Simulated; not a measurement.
# Scatterers in a linear Tc chain, part 4 of 7

Wanted: T(E), conductance and thermopower of the chain with each of a few defects.

DFT PBE, plane waves, PAW; relaxation of a chain's period (the session's first sound run).

So far, conductance of the junction (G₀): step 5 (transmission between the leads, 13 atoms, spin none, defect …) 0.0280. Also channels at the energy nearest the Fermi level, one spin: step 3 (the perfect wire) 6.

### Step 7. Relaxation of the scattering region

This step: DFT PBE, plane waves, PAW; relaxation of a junction in a chain, ends held.

System of this step: linear Tc chain, O set into the chain. The cell holds 13 atoms: 12 Tc and 1 O. Cell: a = 7.500 Å, b = 7.500 Å, c = 27.336 Å, α = 90.0°, β = 90.0°, γ = 90.0°. Regions: held atoms, 7 atoms (7 Tc); free atoms, 6 atoms (5 Tc and 1 O). Vacuum lies along a and b. The structure's axis is c.

6 atoms at the defect are free to relax, while 7 stay where the perfect chain has them, so that the ends still repeat as a lead.

Input file input.yaml:

```yaml
crystal:
  lattice:
    - [7.5, 0.0, 0.0]
    - [0.0, 7.5, 0.0]
    - [0.0, 0.0, 27.3357557235]
  atoms:
    - { symbol: Tc, position: [0.5, 0.5, 0.0] }
    - { symbol: Tc, position: [0.5, 0.5, 0.079331249] }
    - { symbol: Tc, position: [0.5, 0.5, 0.158662498] }
    - { symbol: Tc, position: [0.5, 0.5, 0.237993747] }
    - { symbol: Tc, position: [0.5, 0.5, 0.317324996] }
    - { symbol: Tc, position: [0.5, 0.5, 0.396656245] }
    - { symbol: Tc, position: [0.5, 0.5, 0.475987494] }
    - { symbol: Tc, position: [0.5, 0.5, 0.603343755] }
    - { symbol: Tc, position: [0.5, 0.5, 0.682675004] }
    - { symbol: Tc, position: [0.5, 0.5, 0.762006253] }
    - { symbol: Tc, position: [0.5, 0.5, 0.841337502] }
    - { symbol: Tc, position: [0.5, 0.5, 0.920668751] }
    - { symbol: O, position: [0.5, 0.5, 0.550011421], spin: 0.3 }
magnetization:
  spin_polarized: true
kpoints:
  mp_grid: { grid: [1, 1, 3] }
scf:
  occupations: { method: fermi_dirac, width: 0.05 }
hamiltonian:
  xc: pbe
relax:
  constraints: [{ sites: [0, 1, 2, 3, 9, 10, 11] }]
  f_tol: 0.03
  max_steps: 40
```

The run is started by

```console
$ dft run input.yaml --threads 4 --pin off --max-ram 8192MiB --backend cpu --events-out ev --progress --plain --runs-dir out
```

Numbers of over 12 decimals in the logs are rounded to 6 here.

Output:

```text
[...]
Crystal: 13 atoms, lattice volume = 1537.636 Å³
Basis set: ecut = 500 eV, 39115 PW (Γ), exchange–correlation on 120×120×400 points (8 copies of the dense FFT grid, shifted against one another)
Bands: 112, of which v1, the nominal top of the filled ones, is band 93 counted from 1 (92 counted from 0)
Symmetry: 8 space group operations
[...]
k-points: 2 of 3 (time reversal used)
[...]
Starting moments: Σ|m| = 0.3 μB on 1 of 13 sites
[...]
SCF iter   1: F=—  HF=-65297.402511 eV  |F-HF|=—  |Δ(HF+E_count)|=         —  Δρ=2.14e-2 (↑2.10e-2 ↓2.14e-2)  dr2=1.08e2  dr2_m=4.24e-2  M=0.143 μB ∫|m|=0.164 μB  β_m=0.30  ethr=3.10e-3  ⟨swp⟩=5.2  Hψ=1682  notcnv=0
[...]
SCF iter  44: F=-65289.957737 eV  HF=-65289.957740 eV  |F-HF|=2.91e-6  |Δ(HF+E_count)|=   7.37e-8  Δρ=8.10e-6 (↑5.92e-6 ↓8.10e-6)  dr2=3.41e-6  dr2_m=4.60e-7  M=-2.605 μB ∫|m|=17.208 μB  ethr=6.08e-9  ⟨swp⟩=2.0  Hψ=1153  notcnv=0
at 7 of the mixer's solves, the last at iteration 33, it left a direction of its history that read negative out of its fit and stepped the other way along it
SCF 1 converged in 44 iterations: F = -65289.957737 eV  dr2 = 3.41e-6
[...]
relax step   1: F+E_penalty+E_count = -65289.95773669 eV  Δ(F+E_penalty+E_count) = +0.000e0 eV  max|allowed force component| = 2.381e1 eV/Å  Δτ_max = 0.0000 Å  (44 SCF iters, dr2 threshold 2.25e-5 eV, accepted)
[...]
Starting moments: Σ|m| = 0.3 μB on 1 of 13 sites; this step starts from the density that it was given
[...]
SCF iter  35: F=-65292.594541 eV  HF=-65292.594589 eV  |F-HF|=4.79e-5  |Δ(HF+E_count)|=   3.60e-6  Δρ=2.15e-5 (↑1.03e-5 ↓2.15e-5)  dr2=5.09e-5  dr2_m=1.19e-6  M=-2.089 μB ∫|m|=17.204 μB  ethr=3.68e-8  ⟨swp⟩=2.0  Hψ=1300  notcnv=0
SCF 2 converged in 35 iterations: F = -65292.594541 eV  dr2 = 5.09e-5
relax step   2: F+E_penalty+E_count = -65292.59454103 eV  Δ(F+E_penalty+E_count) = -2.637e0 eV  max|allowed force component| = 9.393e0 eV/Å  Δτ_max = 0.1359 Å  (35 SCF iters, dr2 threshold 1.00e-4 eV, accepted)
[...]
SCF iter  14: F=-65293.487576 eV  HF=-65293.487587 eV  |F-HF|=1.04e-5  |Δ(HF+E_count)|=   4.78e-6  Δρ=1.49e-5 (↑1.49e-5 ↓1.24e-5)  dr2=1.24e-5  dr2_m=1.53e-6  M=-2.974 μB ∫|m|=15.932 μB  ethr=8.21e-9  ⟨swp⟩=1.8  Hψ=1268  notcnv=0
SCF 3 converged in 14 iterations: F = -65293.487576 eV  dr2 = 1.24e-5
[...]
relax step   3: F+E_penalty+E_count = -65293.48757636 eV  Δ(F+E_penalty+E_count) = -8.930e-1 eV  max|allowed force component| = 5.231e0 eV/Å  Δτ_max = 0.1293 Å  (14 SCF iters, dr2 threshold 1.00e-4 eV, accepted)
[... from here on, the SCF cycles and remarks between the steps are left out ...]
relax step   4: F+E_penalty+E_count = -65292.27332961 eV  Δ(F+E_penalty+E_count) = +1.214e0 eV  max|allowed force component| = 1.405e1 eV/Å  Δτ_max = 0.1948 Å  (13 SCF iters, dr2 threshold 1.00e-4 eV, rejected (line search))
relax step   5: F+E_penalty+E_count = -65293.76067895 eV  Δ(F+E_penalty+E_count) = -2.731e-1 eV  max|allowed force component| = 2.158e0 eV/Å  Δτ_max = 0.0560 Å  (21 SCF iters, accepted)
relax step   6: F+E_penalty+E_count = -65293.83389367 eV  Δ(F+E_penalty+E_count) = -7.321e-2 eV  max|allowed force component| = 3.426e-1 eV/Å  Δτ_max = 0.0789 Å  (9 SCF iters, dr2 threshold 1.00e-4 eV, accepted)
relax step   7: F+E_penalty+E_count = -65293.83768314 eV  Δ(F+E_penalty+E_count) = -3.789e-3 eV  max|allowed force component| = 8.940e-2 eV/Å  Δτ_max = 0.0125 Å  (10 SCF iters, dr2 threshold 7.33e-6 eV, accepted)
relax step   8: F+E_penalty+E_count = -65293.83754053 eV  Δ(F+E_penalty+E_count) = +1.426e-4 eV  max|allowed force component| = 9.320e-2 eV/Å  Δτ_max = 0.0129 Å  (16 SCF iters, rejected (line search))
relax step   9: F+E_penalty+E_count = -65293.83768621 eV  Δ(F+E_penalty+E_count) = -3.071e-6 eV  max|allowed force component| = 8.828e-2 eV/Å  Δτ_max = 0.0000 Å  (13 SCF iters, accepted)
relax step  10: F+E_penalty+E_count = -65293.83755259 eV  Δ(F+E_penalty+E_count) = +1.336e-4 eV  max|allowed force component| = 8.989e-2 eV/Å  Δτ_max = 0.0129 Å  (14 SCF iters, rejected (line search))
SCF iter   1: F=—  HF=-65293.837824 eV  |F-HF|=—  |Δ(HF+E_count)|=         —  Δρ=2.77e-4 (↑2.77e-4 ↓2.74e-4)  dr2=8.78e-3  dr2_m=3.79e-4  M=-2.628 μB ∫|m|=15.303 μB  β_m=0.65  ethr=5.30e-5  ⟨swp⟩=2.0  Hψ=657  notcnv=0
[...]
SCF iter  14: F=-65293.838013 eV  HF=-65293.838013 eV  |F-HF|=7.93e-8  |Δ(HF+E_count)|=   3.96e-8  Δρ=1.29e-6 (↑1.29e-6 ↓7.10e-7)  dr2=9.02e-8  dr2_m=7.94e-9  M=-2.652 μB ∫|m|=15.285 μB  ethr=1.34e-11  ⟨swp⟩=2.0  Hψ=1637  notcnv=0
SCF 11 converged in 14 iterations: F = -65293.838013 eV  dr2 = 9.02e-8
relax step  11: F+E_penalty+E_count = -65293.83801281 eV  Δ(F+E_penalty+E_count) = -3.266e-4 eV  max|allowed force component| = 1.175e-2 eV/Å  Δτ_max = 0.0053 Å  (14 SCF iters, accepted)
an SCF from ferrimagnetic starting moments (2.00, -1.22, 1.28, -2.00, 2.00, 0.00, -2.00, -2.00, -2.00, 1.45, -2.00, 2.00, 0.30 Bohr magnetons, atom by atom) was not made, so that it is not known whether that order lies lower: the deck asks for what bars it, or types moments that do (magnetization.spin_polarized, in the input reference, names some of the keys), or the run goes by scf.lower_state_search: light, the default, which as a rule tries one only behind a close that has lost an order of both signs, or on which an open d or half-filled 4f shell of a PAW file has lost a moment that was set nearer to Hund's than to what is left; [rest of the remark cut]
SCF converged after 14 iterations
Magnetization: -2.6524 μB (91.6738 up, 94.3262 down)
Absolute magnetization: 15.3106 μB (∫|ρ↑−ρ↓|, with the PAW one-centre terms)
[...]
Per-site moments (μB) at R_I (Å): [(0.480942, 0.894539), (-1.098348, 0.894539), (1.132187, 0.894539), (-0.928452, 0.849766), (0.286749, 0.849766), (-0.095959, 0.807121), (-0.663360, 0.770261), (0.404373, 0.767549), (0.360139, 0.801341), (-1.293343, 0.894539), (0.975296, 0.894539), (-0.890045, 0.894539), (-0.022611, 0.767549)]
Free energy (F): -65293.838013 eV
[...]
Internal energy: -65293.652658 eV  (E = F + TS)
E sigma→0 (E₀):  -65293.745335 eV
Entropy (-TS):   -0.185355 eV (-14.258 meV/atom)
Fermi energy:    -1.334829 eV
[...]
--- Forces (eV/Å), atoms counted from 1 ---
  atom   1  Tc     0.00000000     0.00000000     0.19955280
  atom   2  Tc     0.00000000     0.00000000    -0.46467556
  atom   3  Tc     0.00000000     0.00000000    -0.37487260
  atom   4  Tc     0.00000000     0.00000000     0.46948672
  atom   5  Tc     0.00000000     0.00000000     0.01175191
  atom   6  Tc     0.00000000     0.00000000     0.00411430
  atom   7  Tc    -0.00000000     0.00000000     0.00380054
  atom   8  Tc    -0.00000000     0.00000000    -0.00131964
  atom   9  Tc    -0.00000000     0.00000000    -0.00741535
  atom  10  Tc    -0.00000000     0.00000000     0.85808376
  atom  11  Tc    -0.00000000     0.00000000    -0.38554145
  atom  12  Tc     0.00000000     0.00000000    -0.31189321
  atom  13  O      0.00000000     0.00000000    -0.00107301
  max |Σ_I F_I| component: 7.90e-7 eV/Å
--- Relaxed structure (11 steps of the walk, 8 accepted, 0 SCFs on fresh bases) ---
  F+E_penalty+E_count = -65293.83801281 eV   max|allowed force component| = 1.175e-2 eV/Å
  atoms:
    - { symbol: Tc, position: [0.5, 0.5, 0.0] }
    - { symbol: Tc, position: [0.5, 0.5, 0.079331249] }
    - { symbol: Tc, position: [0.5, 0.5, 0.158662498] }
    - { symbol: Tc, position: [0.5, 0.5, 0.237993747] }
    - { symbol: Tc, position: [0.5, 0.5, 0.313354] }
    - { symbol: Tc, position: [0.5, 0.5, 0.397414] }
    - { symbol: Tc, position: [0.5, 0.5, 0.468993] }
    - { symbol: Tc, position: [0.5, 0.5, 0.605372] }
    - { symbol: Tc, position: [0.5, 0.5, 0.676438] }
    - { symbol: Tc, position: [0.5, 0.5, 0.762006253] }
    - { symbol: Tc, position: [0.5, 0.5, 0.841337502] }
    - { symbol: Tc, position: [0.5, 0.5, 0.920669] }
    - { symbol: O, position: [0.5, 0.5, 0.537302] }
```

Run time: 12 min. Hardware: 4 threads of Arm Neoverse V1, shared host; peak memory 3.6 GiB.

Relaxation path:

```
step  energy less that of the first step (eV)  largest force component (eV/Å)
   1                                   0.0000                         23.8114
   2                                  -2.6368                          9.3929
   3                                  -3.5298                          5.2305
   4                                  -2.3156                         14.0470
   5                                  -3.8029                          2.1582
   6                                  -3.8762                          0.3426
   7                                  -3.8799                          0.0894
   8                                  -3.8798                          0.0932
   9                                  -3.8799                          0.0883
  10                                  -3.8798                          0.0899
  11                                  -3.8803                          0.0118
```

Relaxation steps 4, 8, 10 were tried and not accepted.

The run keeps the 8 symmetry operations that it works with, so distortions that break them were not tested.

The atoms that moved most (Å):

```
atom     dx     dy      dz  length
 O13  0.000  0.000  -0.347   0.347
 Tc7  0.000  0.000  -0.191   0.191
 Tc9  0.000  0.000  -0.171   0.171
 Tc5  0.000  0.000  -0.109   0.109
 Tc8  0.000  0.000   0.055   0.055
 Tc6  0.000  0.000   0.021   0.021
```

Numbers from this step:

* energy at zero smearing: -65293.7453 eV
* total moment: -2.652 μB
* absolute moment: 15.31 μB

Site moment by atom:

```
atom  site moment (μB)
 Tc1              0.48
 Tc2             -1.10
 Tc3              1.13
 Tc4             -0.93
 Tc5              0.29
 Tc6             -0.10
 Tc7             -0.66
 Tc8              0.40
 Tc9              0.36
Tc10             -1.29
Tc11              0.98
Tc12             -0.89
 O13             -0.02
```

The largest force component on a free atom ends at 0.012 eV/Å, under the limit of 0.03. O ends nearest to Tc at 1.86 Å and Tc at 1.87 Å.

(Part 4 of 7 ends here.)

[Logs are printed without paths, hosts, clocks, repeated set-up lines and the standing remarks that a program may print on its own settings, such as how far it seeks lower states.]

[Hosts, paths, dates, database ids (printed as entryN), source tags and the programs' standing remarks are cut or masked in the printed files.]
